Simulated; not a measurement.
# RuAl/GaN/RuAl: point defects in the barrier, part 3 of 7

Wanted: T(E) and conductance of RuAl/GaN/RuAl with and without defects. Both electrodes are RuAl B2(001) sqrt2 x sqrt2; the barrier is GaN rock salt(001) sqrt2 x sqrt2 (non-polar). In the first transport cell, after relaxation, the nearest pair of electrode and barrier is Ru–N at 2.16 Å, along the normal, at the lower face and Ru–N at 2.16 Å, along the normal, at the upper one. The defect repeats every 4.2 Å in its plane, so the defects form a dense ordered sheet. All share a net of side 4.243 Å, which strains the lower electrode by +0.0 % and the barrier by -0.6 %, against typed lattice constants near PBE's. The first steps treat the bulk electrodes alone.

PBE DFT, plane waves, PAW files (the session's first sound run).

So far. Step 3 (Relaxing the interfaces, 32 atoms, spin none, start …): The largest force component on a free atom ends at 0.013 eV/Å. The work functions of the outer faces are 3.16 and 3.16 eV.

The structure was built from a prototype and need not be the compound's stable phase.

**4. T(E) of the junction, 76 atoms, inserted clean, spin none**

This step: PBE DFT, plane waves, PAW files; ballistic transmission by layer matching between semi-infinite leads.

System of this step: RuAl/GaN/RuAl. The cell holds 76 atoms: 32 Ru, 28 Al, 8 N and 8 Ga. Cell: a = 4.243 Å, b = 4.243 Å, c = 66.749 Å, α = 90.0°, β = 90.0°, γ = 90.0°. Regions: left electrode, 30 atoms (16 Ru and 14 Al); barrier, 16 atoms (8 N and 8 Ga); right electrode, 30 atoms (16 Ru and 14 Al). Vacuum lies along c.

The relaxed core is set between ideal electrode layers (this cell holds 4 atomic planes between the electrodes; where that differs from the relaxed slab, whole periods were copied in or cut out without a new relaxation), which the solver continues as semi-infinite leads. A wide energy window on a coarse mesh (8×8) shows where the Fermi level lies against the barrier's bands; the projected density of states shows how far the metals' states reach in.

input.yaml reads:

```yaml
crystal:
  lattice:
    - [4.243, 0.0, 0.0]
    - [0.0, 4.243, 0.0]
    - [0.0, 0.0, 66.7493240138]
  atoms:
    - { symbol: Ru, position: [0.0, 0.0, 0.1048699759] }
    - { symbol: Ru, position: [0.5, 0.5, 0.1048699759] }
    - { symbol: Al, position: [0.5, 0.0, 0.1274051373] }
    - { symbol: Al, position: [0.0, 0.5, 0.1274051373] }
    - { symbol: Ru, position: [0.0, 0.0, 0.1499402987] }
    - { symbol: Ru, position: [0.5, 0.5, 0.1499402987] }
    - { symbol: Al, position: [0.5, 0.0, 0.1724754602] }
    - { symbol: Al, position: [0.0, 0.5, 0.1724754602] }
    - { symbol: Ru, position: [0.0, 0.0, 0.1950106216] }
    - { symbol: Ru, position: [0.5, 0.5, 0.1950106216] }
    - { symbol: Al, position: [0.5, 0.0, 0.217545783] }
    - { symbol: Al, position: [0.0, 0.5, 0.217545783] }
    - { symbol: Ru, position: [0.0, 0.0, 0.2400809445] }
    - { symbol: Ru, position: [0.5, 0.5, 0.2400809445] }
    - { symbol: Al, position: [0.5, 0.0, 0.2626161059] }
    - { symbol: Al, position: [0.0, 0.5, 0.2626161059] }
    - { symbol: Ru, position: [0.0, 0.0, 0.2851512673] }
    - { symbol: Ru, position: [0.5, 0.5, 0.2851512673] }
    - { symbol: Al, position: [0.5, 0.0, 0.3076864288] }
    - { symbol: Al, position: [0.0, 0.5, 0.3076864288] }
    - { symbol: Ru, position: [0.0, 0.0, 0.3302215902] }
    - { symbol: Ru, position: [0.5, 0.5, 0.3302215902] }
    - { symbol: Al, position: [0.5, 0.0, 0.3527567516] }
    - { symbol: Al, position: [0.0, 0.5, 0.3527567516] }
    - { symbol: Ru, position: [0.0, 0.0, 0.375291913] }
    - { symbol: Ru, position: [0.5, 0.5, 0.375291913] }
    - { symbol: Al, position: [0.5, 0.0, 0.3978270745] }
    - { symbol: Al, position: [0.0, 0.5, 0.3978270745] }
    - { symbol: Ru, position: [0.0, 0.0, 0.4199184931] }
    - { symbol: Ru, position: [0.5, 0.5, 0.4199184931] }
    - { symbol: "N", position: [0.0, 0.0, 0.4522237771] }
    - { symbol: "N", position: [0.5, 0.5, 0.4522237771] }
    - { symbol: Ga, position: [0.5, 0.0, 0.4500384808] }
    - { symbol: Ga, position: [0.0, 0.5, 0.4500384808] }
    - { symbol: "N", position: [0.5, 0.0, 0.4837160816] }
    - { symbol: "N", position: [0.0, 0.5, 0.4837160816] }
    - { symbol: Ga, position: [0.0, 0.0, 0.484039896] }
    - { symbol: Ga, position: [0.5, 0.5, 0.484039896] }
    - { symbol: "N", position: [0.0, 0.0, 0.51628378] }
    - { symbol: "N", position: [0.5, 0.5, 0.51628378] }
    - { symbol: Ga, position: [0.5, 0.0, 0.5159599491] }
    - { symbol: Ga, position: [0.0, 0.5, 0.5159599491] }
    - { symbol: "N", position: [0.5, 0.0, 0.547776104] }
    - { symbol: "N", position: [0.0, 0.5, 0.547776104] }
    - { symbol: Ga, position: [0.0, 0.0, 0.5499613732] }
    - { symbol: Ga, position: [0.5, 0.5, 0.5499613732] }
    - { symbol: Ru, position: [0.5, 0.0, 0.5800814549] }
    - { symbol: Ru, position: [0.0, 0.5, 0.5800814549] }
    - { symbol: Al, position: [0.0, 0.0, 0.6021729255] }
    - { symbol: Al, position: [0.5, 0.5, 0.6021729255] }
    - { symbol: Ru, position: [0.5, 0.0, 0.624708087] }
    - { symbol: Ru, position: [0.0, 0.5, 0.624708087] }
    - { symbol: Al, position: [0.0, 0.0, 0.6472432484] }
    - { symbol: Al, position: [0.5, 0.5, 0.6472432484] }
    - { symbol: Ru, position: [0.5, 0.0, 0.6697784098] }
    - { symbol: Ru, position: [0.0, 0.5, 0.6697784098] }
    - { symbol: Al, position: [0.0, 0.0, 0.6923135712] }
    - { symbol: Al, position: [0.5, 0.5, 0.6923135712] }
    - { symbol: Ru, position: [0.5, 0.0, 0.7148487327] }
    - { symbol: Ru, position: [0.0, 0.5, 0.7148487327] }
    - { symbol: Al, position: [0.0, 0.0, 0.7373838941] }
    - { symbol: Al, position: [0.5, 0.5, 0.7373838941] }
    - { symbol: Ru, position: [0.5, 0.0, 0.7599190555] }
    - { symbol: Ru, position: [0.0, 0.5, 0.7599190555] }
    - { symbol: Al, position: [0.0, 0.0, 0.782454217] }
    - { symbol: Al, position: [0.5, 0.5, 0.782454217] }
    - { symbol: Ru, position: [0.5, 0.0, 0.8049893784] }
    - { symbol: Ru, position: [0.0, 0.5, 0.8049893784] }
    - { symbol: Al, position: [0.0, 0.0, 0.8275245398] }
    - { symbol: Al, position: [0.5, 0.5, 0.8275245398] }
    - { symbol: Ru, position: [0.5, 0.0, 0.8500597013] }
    - { symbol: Ru, position: [0.0, 0.5, 0.8500597013] }
    - { symbol: Al, position: [0.0, 0.0, 0.8725948627] }
    - { symbol: Al, position: [0.5, 0.5, 0.8725948627] }
    - { symbol: Ru, position: [0.5, 0.0, 0.8951300241] }
    - { symbol: Ru, position: [0.0, 0.5, 0.8951300241] }
kpoints:
  mp_grid: { grid: [6, 6, 1] }
scf:
  occupations: { method: fermi_dirac, width: 0.1 }
  max_iter: 150
hamiltonian:
  xc: pbe
output:
  transmission:
    kmesh: [8, 8]
    e_range: [-2.1, 2.1]
    de: 0.07
    leads: [[12, 16], [60, 64]]
  dos: { projected: true, e_range: [-6, 5], de: 0.05 }
  write_potential: true
  write_density: true
  volumetric_format: npy
```

The run is started by

```console
dft run input.yaml --threads 8 --pin off --max-ram 40960MiB --backend cuda --events-out ev --progress --plain --runs-dir out
```

Output:

```text
Warning: the atoms were moved onto the symmetric positions of the space group found under crystal.symmetry.tolerance 1.0e-5 (fractional; no operation is sought that the atoms, as they stand in a round, miss by more than twice it, and no atom is moved by as much as it), and the run uses the moved positions. Before a round's move an operation carried an atom to 8.20e-6 Å from where it should land, the largest such dist [...]
[...]
SCF 1 converged in 9 iterations: F = -236528.010516 eV  dr2 = 7.65e-8
[...]
SCF converged after 9 iterations
[...]
--- Transmission ---
  basis      : 161 plane waves across, 65 finite elements along
  points     : 15, standing for a mesh of 8 x 8
  on the GPU : 15 of these points
  energies   : 61 from -2.100000 to 2.100000 eV about the Fermi level, 0.070000 eV apart; the leads are filled to 0.000000 eV, and channels, transmission and decay are at 0.000000 eV
  crystal 0  : Al2Ru2, at the sites [12, 16], period 3.0084 Å, over 21.06 Å; its Hamiltonian steps by up to 17.6 meV
    offset         : up to 0.0000 Å between an atom of the period and one for which it stands
    channels       : 2.921875e0 a spin
    conductance    : none, the energies end too early or step too widely for 300 K: set another output.transmission.e_range or a lower de, or, where they end at an eighth of basis.ecutwfc, a higher one
[...]
channels       : 2.921875e0 a spin
[...]
junction   : crystal 0 to crystal 1, 17.48 to 49.17 Å
    transmission   : 7.522843e-2 a spin
[...]
```

Elapsed: 21 s, on 1 × NVIDIA GB200 with 8 threads of Arm Neoverse V2, shared host; peak memory 4.8 GiB.

Numbers from this step:

```yaml
free_energy: -236528.0105 eV
fermi_energy: 12.01 eV
level_to_which_the_leads_are_filled: 0 eV from the Fermi level
transmission_at_the_fermi_level_a_spin_zone_mean: 0.07523
channels_of_the_lower_lead: 2.922
channels_of_the_upper_lead: 2.922
potential_step_in_the_lower_lead: 17.6 meV
potential_step_in_the_upper_lead: 6.9 meV
```

One spin. The transmission, zone mean by energy, zero at the Fermi level:

| energy (eV) | transmission, zone mean |
| --- | --- |
| -2.10 | 0.164 |
| -1.89 | 0.330 |
| -1.82 | 0.376 |
| -1.68 | 0.142 |
| -1.61 | 0.320 |
| -1.47 | 0.262 |
| -1.33 | 0.192 |
| -1.12 | 0.243 |
| -0.91 | 0.526 |
| -0.77 | 0.478 |
| -0.70 | 0.366 |
| -0.56 | 0.33 |
| -0.49 | 0.212 |
| -0.28 | 0.209 |
| -0.07 | 0.0743 |
| 0.00 | 0.0752 |
| 0.07 | 0.0274 |
| 0.28 | 0.0201 |
| 0.49 | 0.0182 |
| 0.70 | 0.0374 |
| 0.91 | 0.0259 |
| 1.12 | 0.0699 |
| 1.33 | 0.199 |
| 1.47 | 0.0304 |
| 1.68 | 0.00933 |
| 1.89 | 0.0150 |
| 2.10 | 0.0238 |

One spin. Open channels, zone mean, lower lead = upper lead against energy, zero at the Fermi level:

| energy (eV) | open channels, zone mean, lower lead = upper lead |
| --- | --- |
| -2.10 | 1.45 |
| -1.96 | 1.89 |
| -1.82 | 2.95 |
| -1.68 | 2.77 |
| -1.54 | 2.30 |
| -1.40 | 2.11 |
| -1.26 | 2.39 |
| -1.12 | 3.23 |
| -0.91 | 4.30 |
| -0.77 | 4.67 |
| -0.63 | 4.67 |
| -0.49 | 3.80 |
| -0.35 | 3.92 |
| -0.21 | 3.42 |
| -0.07 | 3.05 |
| 0.00 | 2.92 |
| 0.07 | 2.98 |
| 0.21 | 2.16 |
| 0.35 | 1.66 |
| 0.49 | 1.48 |
| 0.63 | 1.17 |
| 0.77 | 1.11 |
| 0.91 | 1.11 |
| 1.12 | 0.922 |
| 1.26 | 0.797 |
| 1.40 | 0.734 |
| 1.54 | 0.656 |
| 1.68 | 0.75 |
| 1.82 | 0.812 |
| 1.96 | 1.06 |
| 2.10 | 1.38 |

Transmission over k1 and k2. At 0.0000 eV from the Fermi level; zeros and values more than six decades under the largest are shown at that floor.

log10 of the mean of each cell; the least values stand at a floor. Values, 8 rows by 8 columns:
```
-3.8 -1.1 -1.9 -2.1 -2.4 -2.1 -1.9 -1.1
-1.4 -1.9 -2.5 -1.7 -1.4 -1.7 -2.5 -1.9
-3.5 -2.1 -1.7 -1.9  0.0 -1.9 -1.7 -2.1
-3.4 -2.4 -1.4  0.0 -2.3  0.0 -1.4 -2.4
-3.5 -2.1 -1.7 -1.9  0.0 -1.9 -1.7 -2.1
-1.4 -1.9 -2.5 -1.7 -1.4 -1.7 -2.5 -1.9
-3.8 -1.1 -1.9 -2.1 -2.4 -2.1 -1.9 -1.1
-6.0 -3.8 -1.4 -3.5 -3.4 -3.5 -1.4 -3.8
```
Columns: k1 (b1) from -0.5 to 0.375; rows upwards: k2 (b2) from -0.5 to 0.375.

Projected DOS an atom over height of the atomic layer and energy from the Fermi level. Layers: Ru2 Al2 Ru2 Al2 Ru2 Al2 Ru2 Al2 Ru2 Al2 Ru2 Al2 Ru2 Al2 Ru2 Ga2N2 Ga2N2 Ga2N2 Ga2N2 Ru2 Al2 Ru2 Al2 Ru2 Al2 Ru2 Al2 Ru2 Al2 Ru2 Al2 Ru2 Al2 Ru2; projections on atoms miss part of the total, and the computed bands can run out at the top of the range; a column is the mean of 3 neighbouring layers, the last of those left over.

Ten even steps from '0' (0.06 states/eV) to '9' (3.01 states/eV), each cell a mean:
```
100000000001
000000000001
000000000000
000000000000
111110111110
112110121210
000000000001
100000000002
100000000002
311120111117
523250332319
636360363639
525241252528
424231142426
211111111114
323231232324
324241242433
223221132321
011110111100
000001000000
000000000000
122210122220
```
Columns: height of the atomic layer (Å) from 8.5 to 59.8 (not evenly spaced); rows upwards: energy from the Fermi level (eV) from -6 to 5.

At the Fermi level the transmission is 0.075, as a zone mean for one spin on this coarse mesh. At the Fermi level the layers of this cell's barrier hold from 0.079 to 0.28 states an eV and atom: none is empty there, through tails of the electrodes' states or through bands of its own. In the worse lead the potential repeats within 18 meV, which the program lets pass.

**5. Conductance, 76 atoms, inserted clean, spin none**

The conductance needs T(E) within ten thermal energies of the Fermi level, on steps under 1.5 kT, and a finer mesh (14×14), since the current can rest on few wavevectors.

input.yaml: that of step 4 with these lines changed.

```diff
@@ -91,9 +91,5 @@
   transmission:
-    kmesh: [8, 8]
-    e_range: [-2.1, 2.1]
-    de: 0.07
+    kmesh: [14, 14]
+    e_range: [-0.26, 0.27]
+    de: 0.0375
     leads: [[12, 16], [60, 64]]
-  dos: { projected: true, e_range: [-6, 5], de: 0.05 }
-  write_potential: true
-  write_density: true
-  volumetric_format: npy
```

Output:

```text
[...]
SCF 1 converged in 9 iterations: F = -236528.010516 eV  dr2 = 7.65e-8
[...]
SCF converged after 9 iterations
[...]
--- Transmission ---
  basis      : 161 plane waves across, 62 finite elements along
  points     : 36, standing for a mesh of 14 x 14
  on the GPU : 36 of these points
  filling    : by the input's occupations and mesh, since the crystals that have channels conduct as metals do. If one of these is a semiconductor, that mesh has misplaced its level
[...]
filled         : 13.5 meV over the level at which it is neutral
    channels       : 2.892857e0 a spin
    conductance    : 1.2453e15 S/m² at 300 K; may be off by some 0.0 % by where its bands' edges are placed, 6.1 % from the k-mesh, 1.6 % from the distance to neutral
[...]
filled         : 13.5 meV over the level at which it is neutral
    channels       : 2.892857e0 a spin
[...]
junction   : crystal 0 to crystal 1, 17.48 to 49.17 Å
    transmission   : 4.489463e-2 a spin
    conductance    : 2.3490e13 S/m² at 300 K (4.0495e13 on every other point, 2.5060e13 on every other energy)
    error estimate : 6.7 % from the energy spacing and 2.6 % from band edges of the leads and from resonances (wavevectors taken as independent; lower de), 76.8 % from the k-mesh, 175.9 % from the steps of its leads' Hamiltonians or their offsets (lay more layers), 3.7 % from the distance to neutral
    resistance     : 4.1768e-2 Ω µm² beyond half of each lead's own
```

The job ended after 36 s (1 × NVIDIA GB200 with 8 threads; peak memory 2.1 GiB; 3.7 min of CPU time).

This step gave:

```
transmission at the Fermi level (a spin, zone mean) : 0.04489
channels of the lower lead                          : 2.893
channels of the upper lead                          : 2.893
ballistic conductance of the lower lead             : 1.25e15 S/m²
ballistic conductance of the upper lead             : 1.25e15 S/m²
junction conductance                                : 2.35e13 S/m²
error estimates by source, in the log's order       : 6.7, 2.6, 76.8, 175.9, 3.7 %
resistance-area product beyond the leads            : 0.04177 Ω um²
```

One spin. The transmission, zone mean by energy, zero at the Fermi level:

| energy (eV) | transmission, zone mean |
| --- | --- |
| -0.260 | 0.113 |
| -0.223 | 0.0974 |
| -0.185 | 0.0667 |
| -0.147 | 0.0566 |
| -0.110 | 0.0612 |
| -0.072 | 0.0476 |
| -0.035 | 0.0439 |
| 0.003 | 0.0449 |
| 0.040 | 0.0790 |
| 0.077 | 0.073 |
| 0.115 | 0.0990 |
| 0.152 | 0.0593 |
| 0.190 | 0.0538 |
| 0.228 | 0.0389 |
| 0.265 | 0.0366 |

One spin. Open channels, zone mean, lower lead = upper lead against energy, zero at the Fermi level:

| energy (eV) | open channels, zone mean, lower lead = upper lead |
| --- | --- |
| -0.260 | 3.55 |
| -0.223 | 3.46 |
| -0.185 | 3.42 |
| -0.147 | 3.38 |
| -0.110 | 3.22 |
| -0.072 | 3.12 |
| -0.035 | 3.06 |
| 0.003 | 2.89 |
| 0.040 | 2.73 |
| 0.077 | 2.63 |
| 0.115 | 2.50 |
| 0.152 | 2.36 |
| 0.190 | 2.15 |
| 0.228 | 2.01 |
| 0.265 | 1.87 |

Transmission over k1 and k2. At 0.0025 eV from the Fermi level; zeros and values more than six decades under the largest are shown at that floor.

log10 of the mean of each cell. Values, 12 rows by 14 columns:
```
-3.6 -3.2 -1.8 -1.0 -2.0 -2.4 -2.6 -2.5 -2.6 -2.4 -2.0 -1.0 -1.8 -3.2
-3.8 -1.5 -1.1 -2.0 -2.4 -1.8 -2.0 -1.9 -2.0 -1.8 -2.4 -2.0 -1.1 -1.5
-2.9 -1.2 -2.0 -2.7 -2.2 -1.8 -1.5 -1.4 -1.5 -1.8 -2.2 -2.7 -2.0 -1.2
-2.9 -2.2 -1.9 -2.1 -1.8 -1.8 -0.7 -0.4 -0.7 -1.8 -1.8 -2.1 -1.9 -2.2
-3.4 -2.6 -2.1 -1.7 -1.4 -0.6 -1.0 -0.7 -1.0 -0.6 -1.4 -1.7 -2.1 -2.6
-3.4 -2.5 -2.4 -1.5 -1.4 -0.2 -1.9 -2.2 -1.9 -0.2 -1.4 -1.5 -2.4 -2.5
-3.4 -2.6 -2.2 -1.7 -1.4 -0.5 -1.2 -0.9 -1.2 -0.5 -1.4 -1.7 -2.2 -2.6
-3.1 -2.3 -1.8 -2.0 -1.8 -1.8 -0.6 -0.3 -0.6 -1.8 -1.8 -2.0 -1.8 -2.3
-2.8 -1.3 -2.1 -2.7 -2.1 -1.8 -1.4 -1.4 -1.4 -1.8 -2.1 -2.7 -2.1 -1.3
-3.7 -1.3 -1.2 -2.1 -2.4 -1.8 -1.9 -1.8 -1.9 -1.8 -2.4 -2.1 -1.2 -1.3
-3.7 -3.0 -1.5 -1.1 -2.0 -2.2 -2.5 -2.5 -2.5 -2.2 -2.0 -1.1 -1.5 -3.0
-4.4 -3.6 -3.4 -1.8 -2.4 -3.3 -3.2 -3.1 -3.2 -3.3 -2.4 -1.8 -3.4 -3.6
```
Columns: k1 (b1) from -0.5 to 0.429; rows upwards: k2 (b2) from -0.5 to 0.429.

G = 2.3e13 S/m² (1/G = 0.0426 Ω µm²). The largest error estimate is 176 %, from the leads' potential steps. In the worse lead the potential repeats within 18 meV, which the program lets pass, though it still puts 176 % of error on the junction's conductance through them. By hand, Landauer's formula with T at one energy: G = (e²/h) ΣT / A = 3.874e-5 S × 0.0898 / 18.00 Å² = 1.9e13 S/m², with T summed over both spins. The printed value averages T over the Fermi window and is 1.2 times this.

(Part 3 of 7 ends here.)

[Logs are printed without paths, hosts, clocks, repeated set-up lines and the standing remarks that a program may print on its own settings, such as how far it seeks lower states.]

[Hosts, paths, dates, database ids (printed as entryN), source tags and the programs' standing remarks are cut or masked in the printed files.]
